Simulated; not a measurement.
# Dielectric response of RbCl (110) films, part 3 of 5

Aim: the electronic and static ε of rocksalt RbCl (110) from films of several thicknesses in a field.

Plane-wave DFT, PBE, built-in PAW (the session's first sound run).

So far. Step 8 (Field on, atoms free, 10 atoms, field -0.05 V/Å): The dipole is -0.0958 e·Å, and the gap on the mesh 4.123 eV.

## (9) Response with the atoms relaxed, 10 atoms, units 5

This step: plane-wave DFT, PBE, built-in PAW; response to a field along the normal, atoms relaxed.

The two relaxed runs give the static response.

Numbers from this step:

```yaml
equivalent_conductor_thickness_p_eps_0ae: 11.33 Å
distance_between_the_outer_atoms: 9.451 Å
inner_field_over_outer_field: -0.05364
```

Local field over the applied field, running mean. From the potentials at -0.05 and 0.05 V/Å; running mean over 2.326 Å, taken twice. Local field over applied field against z:

z (Å), local field over applied field and a bar from the least value:
```
      4.0      0.999 ##############################
      4.5      0.997 ##############################
      5.0      0.990 ##############################
      5.5      0.969 #############################
      6.0      0.924 ############################
      6.5      0.913 ############################
      7.0      0.719 ########################
      7.5      0.434 #################
      8.0      0.186 ############
      8.5     -0.072 ######
      9.0     -0.326 
      9.5     -0.134 ####
     10.0      0.080 #########
     10.5      0.274 ##############
     11.0      0.555 ####################
     11.5      0.636 ######################
     12.0      0.377 ################
     12.5      0.185 ############
     13.0     -0.010 #######
     13.5     -0.283 #
     14.0     -0.182 ###
     14.5      0.070 #########
     15.0      0.260 #############
     15.5      0.470 ##################
     16.0      0.671 #######################
     16.5      0.425 #################
     17.0      0.201 ############
     17.5      0.002 #######
     18.0     -0.237 ##
     18.5     -0.277 #
     19.0      0.048 ########
     19.5      0.277 ##############
     20.0      0.539 ####################
     20.5      0.824 ##########################
     21.0      0.921 ############################
     21.5      0.942 #############################
     22.0      0.980 ##############################
     22.5      0.993 ##############################
     23.0      0.998 ##############################
```

The induced dipole is that of a conductor 11.33 Å thick.

## (10) Relaxing the film, 16 atoms, units 8

This step: plane-wave DFT, PBE, built-in PAW.

System of this step: RbCl (110), 8 units. The cell holds 16 atoms: 8 Rb and 8 Cl. Cell: a = 4.653 Å, b = 6.580 Å, c = 34.285 Å, α = 90.0°, β = 90.0°, γ = 90.0°. It derives from RbCl (rocksalt RbCl). Vacuum lies along c.

The next thickness, treated alike, so that differences show the interior and the faces cancel.

Input file input.yaml:

```yaml
crystal:
  lattice:
    - [4.65276262, 0.0, 0.0]
    - [0.0, 6.58, 0.0]
    - [0.0, 0.0, 34.2846691707]
  atoms:
    - { symbol: Rb, position: [0.5, 0.5, 0.2625080019] }
    - { symbol: Cl, position: [0.5, 0.0, 0.2625080019] }
    - { symbol: Rb, position: [0.0, 0.0, 0.3303628585] }
    - { symbol: Cl, position: [0.0, 0.5, 0.3303628585] }
    - { symbol: Rb, position: [0.5, 0.5, 0.3982177151] }
    - { symbol: Cl, position: [0.5, 0.0, 0.3982177151] }
    - { symbol: Rb, position: [0.0, 0.0, 0.4660725717] }
    - { symbol: Cl, position: [0.0, 0.5, 0.4660725717] }
    - { symbol: Rb, position: [0.5, 0.5, 0.5339274283] }
    - { symbol: Cl, position: [0.5, 0.0, 0.5339274283] }
    - { symbol: Rb, position: [0.0, 0.0, 0.6017822849] }
    - { symbol: Cl, position: [0.0, 0.5, 0.6017822849] }
    - { symbol: Rb, position: [0.5, 0.5, 0.6696371415] }
    - { symbol: Cl, position: [0.5, 0.0, 0.6696371415] }
    - { symbol: Rb, position: [0.0, 0.0, 0.7374919981] }
    - { symbol: Cl, position: [0.0, 0.5, 0.7374919981] }
kpoints:
  mp_grid: { grid: [6, 4, 1] }
hamiltonian:
  xc: pbe
scf:
  occupations: { method: fixed }
  convergence: { dr2_threshold: 1.0e-09 }
efield:
  axis: 3
  dipole_correction: true
  ramp_position: 0.97
  ramp_width: 0.06
relax:
  f_tol: 0.003
  max_steps: 100
output:
  write_potential: true
  write_density: true
  volumetric_format: npy
```

On the command line:

```bash
$ dft run input.yaml --threads 4 --pin off --max-ram 8192MiB --backend cpu --events-out ev --progress --plain --runs-dir out
```

Numbers of over 12 decimals in the logs are rounded to 6 here.

The log of the run:

```text
[...]
Crystal: 16 atoms, lattice volume = 1049.631 Å³
Basis set: ecut = 420 eV, 20437 PW (Γ), exchange–correlation on 64×90×480 points (8 copies of the dense FFT grid, shifted against one another)
Bands: 80, of which v1, the nominal top of the filled ones, is band 64 counted from 1 (63 counted from 0)
Symmetry: 4 space group operations
k-points: 12 of 24
[...]
- { symbol: Cl, position: [0.5, 0.0, 0.535197] }
    - { symbol: Rb, position: [3.5679290222540864e-18, 0.0, 0.604690] }
    - { symbol: Cl, position: [3.701860848273963e-18, 0.5, 0.604799] }
    - { symbol: Rb, position: [0.5, 0.5, 0.676617] }
    - { symbol: Cl, position: [0.5, 0.0, 0.676231] }
    - { symbol: Rb, position: [5.141522536021559e-18, 0.0, 0.741682] }
    - { symbol: Cl, position: [6.6667194489222585e-18, 0.5, 0.742925] }
[key lines of the parts left out:]
SCF converged after 5 iterations
Free energy (F): -34805.236934 eV
Fermi energy:    -1.738940 eV
Dipole field:    D = -0.000000 V/Å  (p = -0.000000 e·Å, saw-weighted, corrected)
Work function:   Φ+ = 5.6270 eV   Φ− = 5.6270 eV
```

Elapsed: 1.9 min, on 4 threads of Arm Neoverse V1, shared host; peak memory 2.1 GiB; 7.6 min of CPU time.

Relaxation path:

```tsv
step	energy less that of the first step (eV)	largest force component (eV/Å)
1	0.0000	0.1604
2	-0.0385	0.0854
3	-0.0503	0.0112
4	-0.0504	0.0032
5	-0.0504	0.0011
```

The run keeps the 4 symmetry operations that it works with, so distortions that break them were not tested.

The atoms that moved most (Å):

```tsv
atom	dx	dy	dz	length
Rb13	0.000	0.000	0.239	0.239
Rb3	0.000	0.000	-0.239	0.239
Cl4	0.000	0.000	-0.226	0.226
Cl14	0.000	0.000	0.226	0.226
Cl16	0.000	0.000	0.186	0.186
Cl2	0.000	0.000	-0.186	0.186
Rb15	0.000	0.000	0.144	0.144
Rb1	0.000	0.000	-0.144	0.144
```

Final coordinates:

```cif
data_structure
_symmetry_space_group_name_H-M 'P 1'
_symmetry_Int_Tables_number 1
_cell_length_a 4.6528
_cell_length_b 6.5800
_cell_length_c 34.2847
_cell_angle_alpha 90.000
_cell_angle_beta 90.000
_cell_angle_gamma 90.000
_cell_volume 1049.63
loop_
_atom_site_label
_atom_site_type_symbol
_atom_site_fract_x
_atom_site_fract_y
_atom_site_fract_z
_atom_site_occupancy
Rb1 Rb 0.50000 0.50000 0.25832 1
Cl2 Cl 0.50000 0.00000 0.25708 1
Rb3 Rb 0.00000 0.00000 0.32338 1
Cl4 Cl 0.00000 0.50000 0.32377 1
Rb5 Rb 0.50000 0.50000 0.39531 1
Cl6 Cl 0.50000 0.00000 0.39520 1
Rb7 Rb 0.00000 0.00000 0.46480 1
Cl8 Cl 0.00000 0.50000 0.46480 1
Rb9 Rb 0.50000 0.50000 0.53520 1
Cl10 Cl 0.50000 0.00000 0.53520 1
Rb11 Rb 0.00000 0.00000 0.60469 1
Cl12 Cl 0.00000 0.50000 0.60480 1
Rb13 Rb 0.50000 0.50000 0.67662 1
Cl14 Cl 0.50000 0.00000 0.67623 1
Rb15 Rb 0.00000 0.00000 0.74168 1
Cl16 Cl 0.00000 0.50000 0.74292 1
```

The relaxation took 5 steps and lowered the energy by 0.050 eV; the largest force on the free atoms ends at 0.0011 eV/Å.

The gap is 4.22 eV, with the valence edge 5.63 eV and the conduction edge 1.40 eV under the upper vacuum level.

## (11) The relaxed film, single point, 16 atoms, units 8

The next thickness, treated alike, so that differences show the interior and the faces cancel.

Input file input.yaml:

```yaml
crystal:
  lattice:
    - [4.65276262, 0.0, 0.0]
    - [0.0, 6.58, 0.0]
    - [0.0, 0.0, 34.2846691707]
  atoms:
    - { symbol: Rb, position: [0.5, 0.5, 0.2583181271] }
    - { symbol: Cl, position: [0.5, 0.0, 0.2570752293] }
    - { symbol: Rb, position: [0.0, 0.0, 0.3233832618] }
    - { symbol: Cl, position: [0.0, 0.5, 0.3237686429] }
    - { symbol: Rb, position: [0.5, 0.5, 0.3953101773] }
    - { symbol: Cl, position: [0.5, 0.0, 0.3952010297] }
    - { symbol: Rb, position: [0.0, 0.0, 0.4647972202] }
    - { symbol: Cl, position: [0.0, 0.5, 0.4648027028] }
    - { symbol: Rb, position: [0.5, 0.5, 0.5352027815] }
    - { symbol: Cl, position: [0.5, 0.0, 0.5351972939] }
    - { symbol: Rb, position: [0.0, 0.0, 0.6046898246] }
    - { symbol: Cl, position: [0.0, 0.5, 0.6047989669] }
    - { symbol: Rb, position: [0.5, 0.5, 0.67661674] }
    - { symbol: Cl, position: [0.5, 0.0, 0.6762313558] }
    - { symbol: Rb, position: [0.0, 0.0, 0.7416818743] }
    - { symbol: Cl, position: [0.0, 0.5, 0.7429247719] }
kpoints:
  mp_grid: { grid: [6, 4, 1] }
hamiltonian:
  xc: pbe
scf:
  occupations: { method: fixed }
  convergence: { dr2_threshold: 1.0e-09 }
efield:
  axis: 3
  dipole_correction: true
  ramp_position: 0.97
  ramp_width: 0.06
output:
  eigenvalues: true
  write_potential: true
  write_density: true
  volumetric_format: npy
  elf: true
```

The log of the run:

```text
[...]
Crystal: 16 atoms, lattice volume = 1049.631 Å³
Basis set: ecut = 420 eV, 20437 PW (Γ)
Bands: 80, of which v1, the nominal top of the filled ones, is band 64 counted from 1 (63 counted from 0)
Symmetry: 4 space group operations
k-points: 12 of 24
[...]
k-point 1: bands = [... 60 lower, -1.9505, -1.9485, -1.7497, -1.7494, 2.7883, 2.8288, 3.4109, 3.9680, ... 12 higher]
  k-point 2: bands = [... 60 lower, -1.9553, -1.9551, -1.7600, -1.7598, 3.1813, 3.1816, 4.0858, 4.0860, ... 12 higher]
  k-point 11: bands = [... 60 lower, -2.0517, -2.0516, -1.9080, -1.9078, 4.4153, 4.4158, 4.9980, 4.9981, ... 12 higher]
[key lines of the parts left out:]
SCF converged after 8 iterations
Free energy (F): -34805.237042 eV
Fermi energy:    -1.738895 eV
Dipole field:    D = -0.000001 V/Å  (p = -0.000003 e·Å, saw-weighted, corrected)
Work function:   Φ+ = 5.6269 eV   Φ− = 5.6269 eV
```

Elapsed: 39 s, on 4 threads; peak memory 2.3 GiB.

The gap is 4.22 eV, with the valence edge 5.63 eV and the conduction edge 1.40 eV under the upper vacuum level.

## (12) Single point, 16 atoms, units 8, field 0.1 V/Å

Edit input.yaml of step 11 so:

```diff
@@ -28,3 +28,3 @@
   occupations: { method: fixed }
-  convergence: { dr2_threshold: 1.0e-09 }
+  convergence: { dr2_threshold: 1.0e-10 }
 efield:
@@ -34,4 +34,4 @@
   ramp_width: 0.06
+  amplitude: 0.1
 output:
-  eigenvalues: true
   write_potential: true
@@ -39,2 +39 @@
   volumetric_format: npy
-  elf: true
```

The log of the run:

```text
[...]
Crystal: 16 atoms, lattice volume = 1049.631 Å³
Basis set: ecut = 420 eV, 20437 PW (Γ)
Bands: 80, of which v1, the nominal top of the filled ones, is band 64 counted from 1 (63 counted from 0)
Symmetry: 4 space group operations
k-points: 12 of 24
[...]
k-point 0: bands = [... 60 lower, -2.0935, -1.5986, -1.5954, -1.3835, 2.1155, 2.8079, 3.0629, 3.4115, ... 12 higher]
  k-point 1: bands = [... 60 lower, -2.1042, -1.7786, -1.5997, -1.3939, 2.3761, 3.1606, 3.3657, 3.6500, ... 12 higher]
  k-point 2: bands = [... 60 lower, -2.1148, -1.9411, -1.6047, -1.4042, 2.7318, 3.6031, 3.6321, 4.0091, ... 12 higher]
  k-point 11: bands = [... 60 lower, -2.2692, -1.8912, -1.6997, -1.5475, 3.9776, 4.4995, 4.8467, 4.9037, ... 12 higher]
[key lines of the parts left out:]
SCF converged after 11 iterations
Free energy (F): -34805.246491 eV
Fermi energy:    -1.383486 eV
Dipole field:    D = 0.032581 V/Å  (p = 0.188990 e·Å, saw-weighted, corrected)
```

The job ended after 45 s (4 threads; peak memory 2.3 GiB).

The dipole is 0.189 e·Å, and the gap on the mesh 3.499 eV.

## (13) Atoms held, 16 atoms, units 8, field -0.1 V/Å

Edit input.yaml of step 12 so:

```diff
@@ -34,3 +34,3 @@
   ramp_width: 0.06
-  amplitude: 0.1
+  amplitude: -0.1
 output:
```

The log of the run:

```text
[...]
Crystal: 16 atoms, lattice volume = 1049.631 Å³
Basis set: ecut = 420 eV, 20437 PW (Γ)
Bands: 80, of which v1, the nominal top of the filled ones, is band 64 counted from 1 (63 counted from 0)
Symmetry: 4 space group operations
k-points: 12 of 24
[...]
k-point 0: bands = [... 60 lower, -2.0934, -1.5988, -1.5957, -1.3837, 2.1153, 2.8079, 3.0630, 3.4116, ... 12 higher]
  k-point 1: bands = [... 60 lower, -2.1040, -1.7789, -1.5998, -1.3941, 2.3758, 3.1608, 3.3658, 3.6501, ... 12 higher]
  k-point 2: bands = [... 60 lower, -2.1146, -1.9414, -1.6048, -1.4044, 2.7314, 3.6033, 3.6322, 4.0091, ... 12 higher]
  k-point 11: bands = [... 60 lower, -2.2690, -1.8916, -1.6999, -1.5477, 3.9770, 4.4994, 4.8471, 4.9037, ... 12 higher]
[key lines of the parts left out:]
SCF converged after 11 iterations
Free energy (F): -34805.246492 eV
Fermi energy:    -1.383660 eV
Dipole field:    D = -0.032582 V/Å  (p = -0.188998 e·Å, saw-weighted, corrected)
```

Run time: 45 s. Hardware: 4 threads; peak memory 2.3 GiB; 2.9 min of CPU time.

The dipole is -0.189 e·Å, and the gap on the mesh 3.499 eV.

## (14) Response with the atoms held, 16 atoms, units 8

This step: plane-wave DFT, PBE, built-in PAW; response to a field along the normal, atoms held.

Local field over the applied field, running mean. From the potentials at -0.1 and 0.1 V/Å; running mean over 2.326 Å, taken twice. The local field over applied field by z:

```tsv
z (Å)	local field over applied field
4	0.999
5	0.991
6	0.947
7	0.807
8	0.595
9	0.440
10	0.399
11	0.420
12	0.442
13	0.441
14	0.433
15	0.430
16	0.433
17	0.436
18	0.434
19	0.431
20	0.431
21	0.439
22	0.443
23	0.428
24	0.403
25	0.417
26	0.540
27	0.749
28	0.919
29	0.985
```

The induced dipole is that of a conductor 11.17 Å thick.

## (15) Relaxation, 24 atoms, units 12

This step: plane-wave DFT, PBE, built-in PAW.

System of this step: RbCl (110), 12 units. The cell holds 24 atoms: 12 Rb and 12 Cl. Its edges and angles: a = 4.653 Å, b = 6.580 Å, c = 43.590 Å, α = 90.0°, β = 90.0°, γ = 90.0°. It derives from RbCl (rocksalt RbCl). Vacuum lies along c.

The next thickness, treated alike, so that differences show the interior and the faces cancel.

Input file input.yaml:

```yaml
crystal:
  lattice:
    - [4.65276262, 0.0, 0.0]
    - [0.0, 6.58, 0.0]
    - [0.0, 0.0, 43.5901944111]
  atoms:
    - { symbol: Rb, position: [0.5, 0.5, 0.2064684529] }
    - { symbol: Cl, position: [0.5, 0.0, 0.2064684529] }
    - { symbol: Rb, position: [0.0, 0.0, 0.2598378251] }
    - { symbol: Cl, position: [0.0, 0.5, 0.2598378251] }
    - { symbol: Rb, position: [0.5, 0.5, 0.3132071973] }
    - { symbol: Cl, position: [0.5, 0.0, 0.3132071973] }
    - { symbol: Rb, position: [0.0, 0.0, 0.3665765695] }
    - { symbol: Cl, position: [0.0, 0.5, 0.3665765695] }
    - { symbol: Rb, position: [0.5, 0.5, 0.4199459417] }
    - { symbol: Cl, position: [0.5, 0.0, 0.4199459417] }
    - { symbol: Rb, position: [0.0, 0.0, 0.4733153139] }
    - { symbol: Cl, position: [0.0, 0.5, 0.4733153139] }
    - { symbol: Rb, position: [0.5, 0.5, 0.5266846861] }
    - { symbol: Cl, position: [0.5, 0.0, 0.5266846861] }
    - { symbol: Rb, position: [0.0, 0.0, 0.5800540583] }
    - { symbol: Cl, position: [0.0, 0.5, 0.5800540583] }
    - { symbol: Rb, position: [0.5, 0.5, 0.6334234305] }
    - { symbol: Cl, position: [0.5, 0.0, 0.6334234305] }
    - { symbol: Rb, position: [0.0, 0.0, 0.6867928027] }
    - { symbol: Cl, position: [0.0, 0.5, 0.6867928027] }
    - { symbol: Rb, position: [0.5, 0.5, 0.7401621749] }
    - { symbol: Cl, position: [0.5, 0.0, 0.7401621749] }
    - { symbol: Rb, position: [0.0, 0.0, 0.7935315471] }
    - { symbol: Cl, position: [0.0, 0.5, 0.7935315471] }
kpoints:
  mp_grid: { grid: [6, 4, 1] }
hamiltonian:
  xc: pbe
scf:
  occupations: { method: fixed }
  convergence: { dr2_threshold: 1.0e-09 }
efield:
  axis: 3
  dipole_correction: true
  ramp_position: 0.97
  ramp_width: 0.06
relax:
  f_tol: 0.003
  max_steps: 100
output:
  write_potential: true
  write_density: true
  volumetric_format: npy
```

The log of the run:

```text
[...]
Crystal: 24 atoms, lattice volume = 1334.522 Å³
Basis set: ecut = 420 eV, 26063 PW (Γ), exchange–correlation on 64×90×600 points (8 copies of the dense FFT grid, shifted against one another)
Bands: 120, of which v1, the nominal top of the filled ones, is band 96 counted from 1 (95 counted from 0)
Symmetry: 4 space group operations
k-points: 12 of 24
[...]
- { symbol: Rb, position: [0.500000, 0.500000, 0.637910] }
    - { symbol: Cl, position: [0.500000, 0.0, 0.637889] }
    - { symbol: Rb, position: [0.0, 0.0, 0.692589] }
    - { symbol: Cl, position: [0.0, 0.500000, 0.692698] }
    - { symbol: Rb, position: [0.500000, 0.500000, 0.749161] }
    - { symbol: Cl, position: [0.500000, 0.0, 0.748859] }
    - { symbol: Rb, position: [0.0, 0.0, 0.800339] }
    - { symbol: Cl, position: [0.0, 0.500000, 0.801343] }
[key lines of the parts left out:]
SCF converged after 7 iterations
Free energy (F): -52208.281203 eV
Fermi energy:    -1.038016 eV
Dipole field:    D = 0.000000 V/Å  (p = 0.000003 e·Å, saw-weighted, corrected)
Work function:   Φ+ = 5.6282 eV   Φ− = 5.6282 eV
```

Run time: 4.5 min. Hardware: 4 threads; peak memory 3.4 GiB; 18 min of CPU time.

Relaxation path:

```tsv
step	energy less that of the first step (eV)	largest force component (eV/Å)
1	0.0000	0.1603
2	-0.0498	0.0881
3	-0.0740	0.0118
4	-0.0747	0.0090
5	-0.0750	0.0021
```

Forces are held to the 4 operations that the run works with; a distortion that breaks them can't arise in this run.

The atoms that moved most (Å):

```tsv
atom	dx	dy	dz	length
Rb21	0.000	0.000	0.392	0.392
Rb3	0.000	0.000	-0.392	0.392
Cl4	0.000	0.000	-0.379	0.379
Cl22	0.000	0.000	0.379	0.379
Cl2	0.000	0.000	-0.340	0.340
Cl24	0.000	0.000	0.340	0.340
Rb1	0.000	0.000	-0.297	0.297
Rb23	0.000	0.000	0.297	0.297
```

Running mean over 2.326 Å of the planar mean; the ramp of the sawtooth is left out. The electron's electrostatic potential energy less the highest filled level by z:

z (Å), electron's electrostatic potential energy less the highest filled level (eV) and a bar from the least value:
```
        4       5.63 ##############################
        5       5.63 ##############################
        6       5.59 ##############################
        7       4.84 ##########################
        8       0.95 ######
        9       0.02 #
       10      -0.27 
       11       0.06 ##
       12       0.62 #####
       13       0.17 ##
       14       0.17 ##
       15       0.23 ###
       16       0.09 ##
       17       0.42 ####
       18       0.09 ##
       19       0.29 ###
       20       0.19 ##
       21       0.13 ##
       22       0.37 ###
       23       0.09 ##
       24       0.36 ###
       25       0.12 ##
       26       0.20 ##
       27       0.30 ###
       28       0.08 ##
       29       0.31 ###
       30       0.09 ##
       31       0.45 ####
       32       0.32 ###
       33      -0.02 #
       34      -0.25 
       35       0.17 ##
       36       2.53 ##############
       37       5.41 #############################
       38       5.62 ##############################
       39       5.63 ##############################
```

The relaxation took 5 steps and lowered the energy by 0.075 eV; the largest force on the free atoms ends at 0.0021 eV/Å.

The gap is 4.24 eV, with the valence edge 5.63 eV and the conduction edge 1.39 eV under the upper vacuum level.

## (16) Side by side

Times are for 4 threads of Arm Neoverse V1, shared host. Results by setting:

```tsv
no.	units	gap by band count (eV)	ionisation energy, upper face (eV)	electron affinity, upper face (eV)	time	memory (GiB)
1	5	4.162	5.609	1.447	42 s	1.3
2	8	4.222	5.627	1.405	1.9 min	2.1
3	12	4.239	5.628	1.389	4.5 min	3.4
```

The valence density, planar mean (5) oscillates, so the rows of the table below give means over windows of 2.35 Å about each position, cut where the curve ends. Its maxima inside the range that stand out by 2 % of the span (Å: e/Å³): 9.0: 0.341, 11.2: 0.342, 13.7: 0.341, 16.1: 0.342, 18.3: 0.341. Its minima: 10.1: 0.0932, 12.4: 0.0701, 14.9: 0.0701, 17.2: 0.0932.

The runs together. Valence density, planar mean against z; means over each step:

```tsv
z (Å)	5 (e/Å³)	8 (e/Å³)	12 (e/Å³)
3.53	7.9e-7	1.1e-6	1.6e-6
5.88	5.4e-4	7.8e-4	0.00124
8.23	0.173	0.185	0.199
10.58	0.232	0.230	0.228
12.93	0.212	0.212	0.216
15.28	0.211	0.219	0.219
17.63	0.233	0.215	0.217
19.98	0.0499	0.218	0.217
22.33	4.2e-5	0.209	0.216
24.68	0	0.234	0.217
27.03	0	0.0975	0.138
```

(Part 3 of 5 ends here.)

[Logs are printed without paths, hosts, clocks, repeated set-up lines and the standing remarks that a program may print on its own settings, such as how far it seeks lower states.]

[Hosts, paths, dates, database ids (printed as entryN), source tags and the programs' standing remarks are cut or masked in the printed files.]

[Maps of the electrostatic potential energy from the program leave out the sawtooth potential of an applied field or a dipole correction, so their vacuum need not be flat; planar profiles and work functions include it.]
